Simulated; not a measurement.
# What LiTaS3 (model cell, started as cubic perovskite with Ta in the octahedra) distorts into, part 2 of 2

Which phase does LiTaS3 (model cell, started as cubic perovskite with Ta in the octahedra) fall into along its unstable mode, and how much energy does it gain?

DFT PBEsol, scalar-relativistic, plane waves, PAW; PAW set soft_1.

So far, highest frequency on the path or at a solved wavevector (cm⁻¹): step 2 (response at finite wavevector) 516. Also lowest frequency on the path (cm⁻¹): step 2 -177.

The structure was built from a prototype and need not be the compound's stable phase.

## Step 6: Relaxation from the frozen mode

Starting from the lowest point found, all atoms and the cell are let go, so that strain and other modes of the same symmetry can join in.

Input file input.yaml:

```yaml
crystal:
  lattice:
    - [4.7703316616, 0.0, 0.0]
    - [0.0, 4.7703316616, 0.0]
    - [0.0, 0.0, 4.7703316616]
  atoms:
    - { symbol: Li, position: [0.0, 0.1257774181, 0.0] }
    - { symbol: Ta, position: [0.5, 0.4992094327, 0.5] }
    - { symbol: S, position: [0.5, 0.491089919, 0.0] }
    - { symbol: S, position: [0.5, -0.0049447727, 0.5] }
    - { symbol: S, position: [0.0, 0.491089919, 0.5] }
kpoints:
  mp_grid: { grid: [8, 8, 8] }
hamiltonian:
  xc: pbesol
  pseudopotentials: { kind: paw, paw: { folder: soft_1 }, xc_functional: pbe }
scf:
  occupations: { method: methfessel_paxton, width: 0.2 }
output:
  forces: true
  stress: true
  eigenvalues: true
  write_density: true
  write_potential: true
  elf: true
  volumetric_format: npy
relax:
  adjacent_minimum: "off"
  f_tol: 0.002
  max_steps: 120
  cell: { stress_tol: 0.03 }
```

On the command line:

```sh
> dft run input.yaml --threads 8 --pin off --max-ram 16384MiB --backend cpu --events-out ev --progress --plain --runs-dir out
```

Numbers of over 12 decimals in the logs are rounded to 6 here.

Log:

```text
[...]
Crystal: 5 atoms, lattice volume = 108.554 Å³
Basis set: ecut = 420 eV, 2103 PW (Γ), exchange–correlation on 64×64×64 points (8 copies of the dense FFT grid, shifted against one another)
Bands: 22, of which v1, the nominal top of the filled ones, is band 17 counted from 1 (16 counted from 0)
Symmetry: 8 space group operations
[...]
k-points: 75 of 512 (time reversal used)
[...]
SCF iter   1: F=—  HF=-12669.430845 eV  |F-HF|=—  |Δ(HF+E_count)|=         —  Δρ=3.06e-2  dr2=1.74e0  ethr=3.10e-3  ⟨swp⟩=6.2  Hψ=8800  notcnv=0
[...]
SCF iter   9: F=-12669.042340 eV  HF=-12669.042340 eV  |F-HF|=2.39e-8  |Δ(HF+E_count)|=   6.58e-7  S|Δr|=    0.00e0  Δρ=3.33e-6  dr2=2.04e-8  ethr=2.94e-10  ⟨swp⟩=15.4  Hψ=13801  notcnv=0
SCF 1 converged in 9 iterations: F = -12669.042340 eV  dr2 = 2.04e-8
[...]
relax step   1: F+E_penalty+E_count = -12669.04233991 eV  Δ(F+E_penalty+E_count) = +0.000e0 eV  max|allowed force component| = 3.507e-1 eV/Å  Δτ_max = 0.0000 Å  P = +0.252 GPa  Ω = 108.554 Å³  (9 SCF iters, dr2 threshold 1.00e-7 eV, accepted)
Crystal: 5 atoms, lattice volume = 109.424 Å³
[...]
SCF iter   6: F=-12669.130103 eV  HF=-12669.130103 eV  |F-HF|=2.31e-7  |Δ(HF+E_count)|=   1.20e-6  S|Δr|=    0.00e0  Δρ=1.35e-5  dr2=3.40e-7  ethr=1.47e-9  ⟨swp⟩=11.7  Hψ=14705  notcnv=0
SCF 2 converged in 6 iterations: F = -12669.130103 eV  dr2 = 3.40e-7
relax step   2: F+E_penalty+E_count = -12669.13010321 eV  Δ(F+E_penalty+E_count) = -8.776e-2 eV  max|allowed force component| = 3.598e-1 eV/Å  Δτ_max = 0.1950 Å  P = -0.222 GPa  Ω = 109.424 Å³  energy of the carried Pulay correction = -1.079e-4 eV  (6 SCF iters, dr2 threshold 5.00e-7 eV, accepted)
Crystal: 5 atoms, lattice volume = 110.041 Å³
Basis set: ecut = 420 eV, 2107 PW (Γ), exchange–correlation on 64×64×64 points (8 copies of the dense FFT grid, shifted against one another)
[...]
SCF iter   7: F=-12669.209164 eV  HF=-12669.209164 eV  |F-HF|=5.58e-9  |Δ(HF+E_count)|=   6.58e-9  S|Δr|=    0.00e0  Δρ=3.10e-6  dr2=1.17e-8  ethr=1.47e-9  ⟨swp⟩=12.4  Hψ=13550  notcnv=0
SCF 3 converged in 7 iterations: F = -12669.209164 eV  dr2 = 1.17e-8
relax step   3: F+E_penalty+E_count = -12669.20916412 eV  Δ(F+E_penalty+E_count) = -7.906e-2 eV  max|allowed force component| = 2.911e-1 eV/Å  Δτ_max = 0.1934 Å  P = -0.390 GPa  Ω = 110.041 Å³  energy of the carried Pulay correction = -1.839e-4 eV  (7 SCF iters, dr2 threshold 5.00e-7 eV, accepted)
[...]
relax step   4: F+E_penalty+E_count = -12669.26697542 eV  Δ(F+E_penalty+E_count) = -5.781e-2 eV  max|allowed force component| = 1.691e-1 eV/Å  Δτ_max = 0.1957 Å  P = -0.178 GPa  Ω = 110.286 Å³  energy of the carried Pulay correction = -2.140e-4 eV  (7 SCF iters, dr2 threshold 5.00e-7 eV, accepted)
[...]
relax step   5: F+E_penalty+E_count = -12669.29585903 eV  Δ(F+E_penalty+E_count) = -2.888e-2 eV  max|allowed force component| = 5.857e-2 eV/Å  Δτ_max = 0.2000 Å  P = -0.207 GPa  Ω = 110.866 Å³  energy of the carried Pulay correction = -2.848e-4 eV  (7 SCF iters, dr2 threshold 5.00e-7 eV, accepted)
[...]
relax step   6: F+E_penalty+E_count = -12669.30029573 eV  Δ(F+E_penalty+E_count) = -4.437e-3 eV  max|allowed force component| = 1.559e-2 eV/Å  Δτ_max = 0.1038 Å  P = +0.011 GPa  Ω = 110.841 Å³  energy of the carried Pulay correction = -2.817e-4 eV  (7 SCF iters, dr2 threshold 2.14e-7 eV, accepted)
[...]
relax step   7: F+E_penalty+E_count = -12669.30067321 eV  Δ(F+E_penalty+E_count) = -3.775e-4 eV  max|allowed force component| = 1.347e-2 eV/Å  Δτ_max = 0.0235 Å  P = -0.024 GPa  Ω = 110.925 Å³  energy of the carried Pulay correction = -2.920e-4 eV  (7 SCF iters, dr2 threshold 1.52e-8 eV, accepted)
[...]
relax step   8: F+E_penalty+E_count = -12669.30091164 eV  Δ(F+E_penalty+E_count) = -2.384e-4 eV  max|allowed force component| = 8.201e-4 eV/Å  Δτ_max = 0.0239 Å  P = +0.015 GPa  Ω = 110.874 Å³  energy of the carried Pulay correction = -2.857e-4 eV  (7 SCF iters, dr2 threshold 1.13e-8 eV, accepted)
[...]
relax step   9: F+E_penalty+E_count = -12669.30092237 eV  Δ(F+E_penalty+E_count) = -1.073e-5 eV  max|allowed force component| = 9.817e-4 eV/Å  Δτ_max = 0.0022 Å  P = +0.002 GPa  Ω = 110.892 Å³  energy of the carried Pulay correction = -2.880e-4 eV  (5 SCF iters, dr2 threshold 1.39e-8 eV, accepted)
Basis set: ecut = 420 eV, 2147 PW (Γ), exchange–correlation on 72×64×72 points (8 copies of the dense FFT grid, shifted against one another)
[...]
SCF iter   5: F=-12669.301219 eV  HF=-12669.301219 eV  |F-HF|=1.82e-12  |Δ(HF+E_count)|=  3.09e-11  S|Δr|=    0.00e0  Δρ=4.74e-8  dr2=4.80e-12  ethr=1.00e-12  ⟨swp⟩=8.6  Hψ=9471  notcnv=0
SCF 10 converged in 5 iterations: F = -12669.301219 eV  dr2 = 4.80e-12
relax step  10: F+E_penalty+E_count = -12669.30121891 eV  Δ(F+E_penalty+E_count) = -2.965e-4 eV  max|allowed force component| = 9.741e-4 eV/Å  Δτ_max = 0.0000 Å  P = +0.003 GPa  Ω = 110.892 Å³  stress off target by 6.53e-3 GPa  SCF on the basis re-selected at this cell (its energy is not comparable with the rows above)  (5 SCF iters)
basis re-selected at this cell: Δ(F+E_penalty+E_count) = -2.965e-4 eV, ΔP = +0.001 GPa vs the last step (what re-selecting the basis moved, of the pressure what is left beyond the Pulay correction that the steps carried, after the strain that the cell walked since its last selection, with what the two solves' SCF thresholds leave and, on support functions, any second-order correction that the steps lacked; it is no measure of the basis error at this ecutwfc). The dense FFT grid was sized anew with the basis: this SCF ran on 36×32×36 points, the steps before it on 32×32×32, so part of this shift can come from that change (see relax.cell in the input reference). [rest of the remark cut]
SCF converged after 5 iterations
[...]
Free energy (F): -12669.301219 eV
[...]
Internal energy: -12669.296296 eV  (E = F + TS)
E sigma→0 (E₀):  -12669.299988 eV
Entropy (-TS):   -0.004923 eV (-0.985 meV/atom)
Fermi energy:    5.540102 eV
[...]
--- Forces (eV/Å), atoms counted from 1 ---
  atom   1  Li    -0.00000000    -0.00009448     0.00000000
  atom   2  Ta    -0.00000000    -0.00057195     0.00000000
  atom   3  S     -0.00000000    -0.00015374     0.00000000
  atom   4  S     -0.00000000     0.00097420     0.00000000
  atom   5  S      0.00000000    -0.00015374    -0.00000000
  max |Σ_I F_I| component: 2.79e-7 eV/Å
--- Stress (GPa, compression-positive) ---
        0.006531      -0.000000       0.000000
       -0.000000      -0.004440       0.000000
        0.000000       0.000000       0.006531
  P = ⅓ Tr σ = 0.0029 GPa (0.029 kbar)
--- Band table (eV; the first three rows and the last of 75) ---
  k-point 0: bands = [... 13 lower, 4.2995, 4.6928, 4.6928, 4.7665, 4.9093, 5.1259, 5.1259, 7.3982, ... 1 higher]
  k-point 1: bands = [... 13 lower, 3.8361, 4.4470, 4.6689, 4.7351, 5.0719, 5.4397, 5.7344, 7.5252, ... 1 higher]
  k-point 2: bands = [... 13 lower, 3.2610, 4.0819, 4.6805, 4.7127, 5.1085, 6.3551, 6.6736, 7.5355, ... 1 higher]
  k-point 74: bands = [... 13 lower, 0.9873, 5.1021, 5.7358, 5.7358, 8.1404, 8.5807, 8.5807, 8.7102, ... 1 higher]
--- Relaxed structure (9 steps of the walk, 9 accepted, 1 SCFs on fresh bases) ---
  F+E_penalty+E_count = -12669.30121891 eV   max|allowed force component| = 9.741e-4 eV/Å   (the final SCF, on the basis selected at the relaxed cell)
  cell:  # Å, volume = 110.8921 Å³
    - [4.830245, 0, 0]
    - [0, 4.752940, 0.0]
    - [0, 0.0, 4.830245]
  atoms:
    - { symbol: Li, position: [0, 0.317701, 0] }
    - { symbol: Ta, position: [0.500000, 0.438690, 0.500000] }
    - { symbol: S, position: [0.500000, 0.450328, 0.0] }
    - { symbol: S, position: [0.500000, -0.054824, 0.500000] }
    - { symbol: S, position: [0, 0.450328, 0.500000] }
```

Run time: 26 s. Hardware: 8 threads of Arm Neoverse V2, shared host; peak memory 0.58 GiB; 3.2 min of CPU time.

Relaxation path:

```csv
step,energy less that of the first step (eV),largest force component (eV/Å),pressure (GPa),volume (Å³)
1,0.0000,0.3507,0.25,108.55
2,-0.0878,0.3598,-0.22,109.42
3,-0.1668,0.2911,-0.39,110.04
4,-0.2246,0.1691,-0.18,110.29
5,-0.2535,0.0586,-0.21,110.87
6,-0.2580,0.0156,0.01,110.84
7,-0.2583,0.0135,-0.02,110.93
8,-0.2586,0.0008,0.02,110.87
9,-0.2586,0.0010,0.00,110.89
10*,-0.2589,0.0010,0.00,110.89
```

Relaxation steps marked * repeat the geometry before them on a plane-wave basis chosen anew for their cell, so energy and pressure can jump there.

Forces are held to the 8 operations that the run works with; a distortion that breaks them can't arise in this run.

```csv
"conventional cell, symmetrised",before,after,change
a (Å),4.770,4.830,+1.3 %
b (Å),4.770,4.830,+1.3 %
c (Å),4.770,4.753,-0.4 %
volume (Å³/atom),21.71,22.18,+2.2 %
```

The atoms that moved most (Å, as changes of fractional coordinates times the final cell):

```csv
atom,dx,dy,dz,length
Li1,0.000,0.912,0.000,0.912
Ta2,0.000,-0.288,0.000,0.288
S4,0.000,-0.237,0.000,0.237
S3,0.000,-0.194,0.000,0.194
S5,0.000,-0.194,0.000,0.194
```

Numbers from this step:

```
pressure        : 0.002874 GPa
volume per atom : 22.18 Å³
```

Valence density in the ac plane at fractional y = 0.439, with atoms of Ta and S within 0.2 Å of it. It is the smooth field of the valence electrons, not physical close to the nuclei.

Ten even steps from '0' (0.1 e/Å³) to '9' (4.4 e/Å³), each cell a mean:
```
00001211210000
00000122210000
00000011100000
00000011000000
11000133200011
22101499720122
02211799931121
12111699931121
21100267410012
10000011100001
00000011000000
00000112100000
00000122210000
00001210210000
```
Columns run along a (4.8 Å), rows up along c (4.8 Å). Atoms in or near the plane, at fractional coordinates: Ta at (0.50, 0.50), S at (0.50, 0.00), S at (0.00, 0.50).

Electrostatic potential energy in the ac plane at fractional y = 0.439, with atoms of Ta and S within 0.2 Å of it. With pseudopotentials it is smooth inside the atoms' cores, unlike the true potential.

Ten even steps from '0' (-50 eV) to '9' (8 eV), each cell a mean:
```
78998422269998
99999743589999
99999987899999
99999877899999
67998644579986
23787300158852
32586100047732
32686200047842
35898521368974
89999866789998
99999988899999
99999865799999
88999522379998
68998333269997
```
Columns run along a (4.8 Å; values clipped at the 3rd and 97th percentile), rows up along c (4.8 Å). Atoms in or near the plane, at fractional coordinates: Ta at (0.50, 0.50), S at (0.50, 0.00), S at (0.00, 0.50).

ELF in the ac plane at fractional y = 0.439, with atoms of Ta and S within 0.2 Å of it. It is the smooth field of the valence electrons, not physical close to the nuclei.

Ten even steps from '_' (0.03) to '@' (0.85), each cell a mean:
```
..__..**@@@@--..**@@@@==____
____..==%%@@%%%%@@@@**::____
==--::::++##%%%%%%**--..::==
@@%%++::::::------::::--**@@
@@@@%%==..--++**==..::**@@@@
==%%@@**::##%%##%%==--%%@@**
__==@@**--%%==::##**--%%%%..
..**@@**--%%**==%%++--%%%%--
%%@@@@++..++%%%%##--::##@@@@
@@@@##--....----::..::++%%@@
##**--::--++******==::::==**
......--##@@@@@@@@%%++::....
____..**@@@@**==%%@@%%--____
::__..##@@%%..__==@@@@==__..
```
Columns run along a (4.8 Å), rows up along c (4.8 Å). Atoms in or near the plane, at fractional coordinates: Ta at (0.50, 0.50), S at (0.50, 0.00), S at (0.00, 0.50).

The distorted start has space group P4mm; the relaxation ends in P4mm.

## Step 7: The new phase in its own primitive cell

The relaxed structure is symmetrised, reduced to its primitive cell and relaxed tightly, as its phonons need.

input.yaml, the sections that differ from step 6:

```yaml
crystal:
  lattice:
    - [4.8302449087, 0.0, 0.0]
    - [0.0, 4.8302449087, 0.0]
    - [0.0, 0.0, 4.7529404615]
  atoms:
    - { symbol: Li, position: [0.0, 0.0, 0.6822987569] }
    - { symbol: Ta, position: [0.5, 0.5, 0.5613102088] }
    - { symbol: S, position: [0.5, 0.0, 0.5496724771] }
    - { symbol: S, position: [0.5, 0.5, 0.0548241639] }
    - { symbol: S, position: [0.0, 0.5, 0.5496724771] }
output:
  forces: true
  stress: true
  eigenvalues: true
relax:
  adjacent_minimum: "off"
  f_tol: 0.001
  max_steps: 60
  cell: { stress_tol: 0.01 }
# kpoints, hamiltonian, scf: as in step 6
```

Log:

```text
[...]
Crystal: 5 atoms, lattice volume = 110.892 Å³
Basis set: ecut = 420 eV, 2147 PW (Γ), exchange–correlation on 72×72×64 points (8 copies of the dense FFT grid, shifted against one another)
Bands: 22, of which v1, the nominal top of the filled ones, is band 17 counted from 1 (16 counted from 0)
Symmetry: 8 space group operations
[...]
k-points: 75 of 512 (time reversal used)
[...]
cell:  # Å, volume = 110.8921 Å³
    - [4.8302449087, 0.0, 0.0]
    - [0.0, 4.8302449087, 0.0]
    - [0.0, 0.0, 4.7529404615]
  atoms:
    - { symbol: Li, position: [0.0, 0.0, 0.6822987569] }
    - { symbol: Ta, position: [0.5, 0.5, 0.5613102088] }
    - { symbol: S, position: [0.5, 0.0, 0.5496724771] }
    - { symbol: S, position: [0.5, 0.5, 0.054824] }
    - { symbol: S, position: [0.0, 0.5, 0.5496724771] }
[key lines of the parts left out:]
SCF converged after 7 iterations
Free energy (F): -12669.301219 eV
Fermi energy:    5.540102 eV
P = ⅓ Tr σ = 0.0029 GPa (0.029 kbar)
```

Elapsed: 5.9 s, on 8 threads; peak memory 0.56 GiB.

Little changed from the start: no atom moved by 0.005 Å and no cell edge by 0.1 %.

Numbers from this step:

```yaml
pressure: 0.002871 GPa
```

The largest force component left is 0.97 meV/Å and the pressure is 0.003 GPa, within the tolerances set. The cell now holds 22.18 Å³/atom.

## Step 8: Modes of the new phase

A relaxed structure may still be a saddle point, so its zone-centre modes are computed. No field response is asked, since the mesh shows no gap.

Changes to input.yaml since step 7:

```diff
@@ -19,9 +19,4 @@
 output:
-  forces: true
-  stress: true
   eigenvalues: true
-relax:
-  adjacent_minimum: "off"
-  f_tol: 0.001
-  max_steps: 60
-  cell: { stress_tol: 0.01 }
+phonons:
+  method: dfpt
```

Log:

```text
zone centre: on kpoints.mp_grid the ground state, and the responses unless they are solved on pairs of k-points, stand on 125 of the mesh's 512 k-points, reduced under 4 symmetry operations, with k and −k counted as one. Each operation leaves every solved displacement unchanged or reverses it
[...]
Crystal: 5 atoms, lattice volume = 110.892 Å³
Basis set: ecut = 420 eV, 2147 PW (Γ), exchange–correlation on 72×72×64 points (8 copies of the dense FFT grid, shifted against one another)
Bands: 22, of which v1, the nominal top of the filled ones, is band 17 counted from 1 (16 counted from 0)
Symmetry: 8 space group operations
k-points: 125 of 512 (irreducible under 4 space group operations, time reversal used)
[...]
SCF iter   1: F=—  HF=-12669.760089 eV  |F-HF|=—  |Δ(HF+E_count)|=         —  Δρ=3.14e-2  dr2=1.94e0  ethr=3.10e-3  ⟨swp⟩=6.6  Hψ=15088  notcnv=0
[...]
SCF iter  12: F=-12669.301219 eV  HF=-12669.301219 eV  |F-HF|=3.64e-12  |Δ(HF+E_count)|=  7.28e-12  S|Δr|=    0.00e0  Δρ=2.38e-8  dr2=4.50e-13  ethr=1.00e-12  ⟨swp⟩=11.2  Hψ=14873  notcnv=0
SCF 1 converged in 12 iterations: F = -12669.301219 eV  dr2 = 4.50e-13
[...]
DFPT response loops at Γ: preconditioner auto → Kerker (q_TF=auto, 2.240 Å⁻¹) (partly filled bands, converged f_vac=0.125); β = 1.00, the filter's whole step (`scf.mixing.beta` (0.50) is not read by the response loops under this deck's `scf.mixing.preconditioner`; to damp them name `kerker` or `kerker_dos`, under which they read `scf.mixing.beta`, and type it under 1.00, their step now; both keys bind the ground state too); Broyden in place of MSR1
SCF converged after 12 iterations
[...]
Free energy (F): -12669.301219 eV
[...]
Internal energy: -12669.296296 eV  (E = F + TS)
E sigma→0 (E₀):  -12669.299988 eV
Entropy (-TS):   -0.004923 eV (-0.985 meV/atom)
Fermi energy:    5.540102 eV
[...]
--- Band table (eV; the first three rows and the last of 125) ---
  k-point 0: bands = [... 13 lower, 4.2995, 4.6928, 4.6928, 4.7665, 4.9093, 5.1259, 5.1259, 7.3982, ... 1 higher]
  k-point 1: bands = [... 13 lower, 4.2346, 4.3004, 4.3004, 4.3438, 4.7740, 5.8746, 5.8746, 7.4025, ... 1 higher]
  k-point 2: bands = [... 13 lower, 3.5639, 4.0857, 4.1862, 4.1862, 4.7922, 6.8924, 6.8924, 7.4120, ... 1 higher]
  k-point 124: bands = [... 13 lower, 0.9873, 5.1021, 5.7358, 5.7358, 8.1404, 8.5807, 8.5807, 8.7102, ... 1 higher]
--- Phonons (Γ-DFPT): 9 representative perturbations + reference, on 125 of 512 k-points (Σ response iterations 27) ---
  k mesh reduced under 4 symmetry operations, with k and −k counted as one. Each operation leaves every solved displacement unchanged or reverses it
  ASR residual: 1.361e-5 → 0.000e0 eV/Å²; symmetrization residual: 5.566e-6 eV/Å²
  ASR residual per site (eV/Å²): 6.47e-6 1.36e-5 6.55e-6 1.24e-5 6.55e-6
[...]
non-analytic LO–TO correction: not included (Born effective charges unavailable; polar crystals: no LO–TO splitting at Γ)
```

Elapsed: 35 s, on 8 threads; peak memory 1.3 GiB.

This step gave:

| Property | Result |
| --- | --- |
| sum-rule residual before enforcement | 1.36e-5 eV/Å² |
| point group | 4mm |
| highest optical mode at the zone centre (no LO-TO term) | 349.4 cm⁻¹ |
| lowest optical zone-centre mode | 49.55 cm⁻¹ |

Patterns of degenerate modes are one choice out of their space. Modes at Γ, with each element's share of the kinetic energy:

```csv
mode,frequency (cm⁻¹),symmetry,Li %,Ta %,S %
1,0.0,acoustic,2,64,34
2,0.0,acoustic,2,64,34
3,0.0,acoustic,2,64,34
4,49.5,A1,6,34,60
5,93.1,E,8,33,59
6,93.1,E,8,33,59
7,102.4,B1,0,0,100
8,110.5,E,14,0,86
9,110.5,E,14,0,86
10,117.6,A1,92,0,8
11,303.1,E,72,1,27
12,303.1,E,72,1,27
13,338.5,A1,0,2,98
14,349.4,E,3,2,95
15,349.4,E,3,2,95
```

Displacements in mode 4 (49.5 cm⁻¹), the largest set to 1:
```
Li1  0.00  0.00 -0.96
Ta2  0.00  0.00  0.47
S3   0.00  0.00 -1.00
S4   0.00  0.00 -0.43
S5   0.00  0.00 -1.00
```

Displacements in mode 8 (110.5 cm⁻¹), the largest set to 1:
```
Li1 -0.18 -1.00  0.00
Ta2  0.00  0.02  0.00
S3  -0.14  0.05  0.00
S4   0.15  0.85  0.00
S5   0.01 -0.79  0.00
```

Before it was imposed, the acoustic sum rule was missed by 1.4e-5 eV/Å². Small misses are needed for a sound result but don't prove that mesh and cutoff are converged. The lowest optical mode is real, 49.5 cm⁻¹.

## Step 9: What came out

```json
{
 "unstable mode of the parent": "q = (0, 0, 0), 177i cm⁻¹",
 "depth at the lowest point sampled": "26.0 meV/atom",
 "largest atomic shift at that point": "0.6 Å",
 "space group reached (within 0.01 Å)": "P4mm",
 "energy gained over the parent (first relaxation, on the mesh of the frozen mode)": "77.4 meV/atom",
 "volume per atom, phase reached": "22.2 Å³",
 "lowest optical zone-centre mode, phase reached": "49.5 cm⁻¹",
 "highest optical mode at the zone centre (no LO-TO term), phase reached": "349 cm⁻¹"
}
```

In words: Along this mode the structure falls into P4mm, 77.4 meV/atom below the parent. At the parent's cell the well is 26.04 meV/atom deep on the steps tried, with its lowest point at a shift of 0.6 Å. That is the last step tried, so the steps alone don't bracket the bottom of the well. Relaxing atoms and cell changes the gain by +51.39 meV/atom against the lowest step (energies at zero smearing). Most of the total comes from this relaxation. The new phase has no imaginary mode at the zone centre of its cell; other wavevectors were not checked. Of the 6 patterns followed to their end from this parent, this one reaches the lowest energy. Each path keeps the symmetry of its pattern, so a lower phase may lie along a pattern not tried. With no gap, or one that is small against the smearing, the frequencies hang on the k mesh and the smearing, most of all near Kohn anomalies. Spin-orbit coupling is left out, which can matter for the heavy elements here. The PAW files were made for PBE and serve the other functionals too. A phonon run warned that its eigensolver left some bands unconverged in a pass. The starting cell was built on a prototype and not taken from a measurement, so the phase need not exist.

[Logs are printed without paths, hosts, clocks, repeated set-up lines and the standing remarks that a program may print on its own settings, such as how far it seeks lower states.]

[Hosts, paths, dates, database ids (printed as entryN), source tags and the programs' standing remarks are cut or masked in the printed files.]
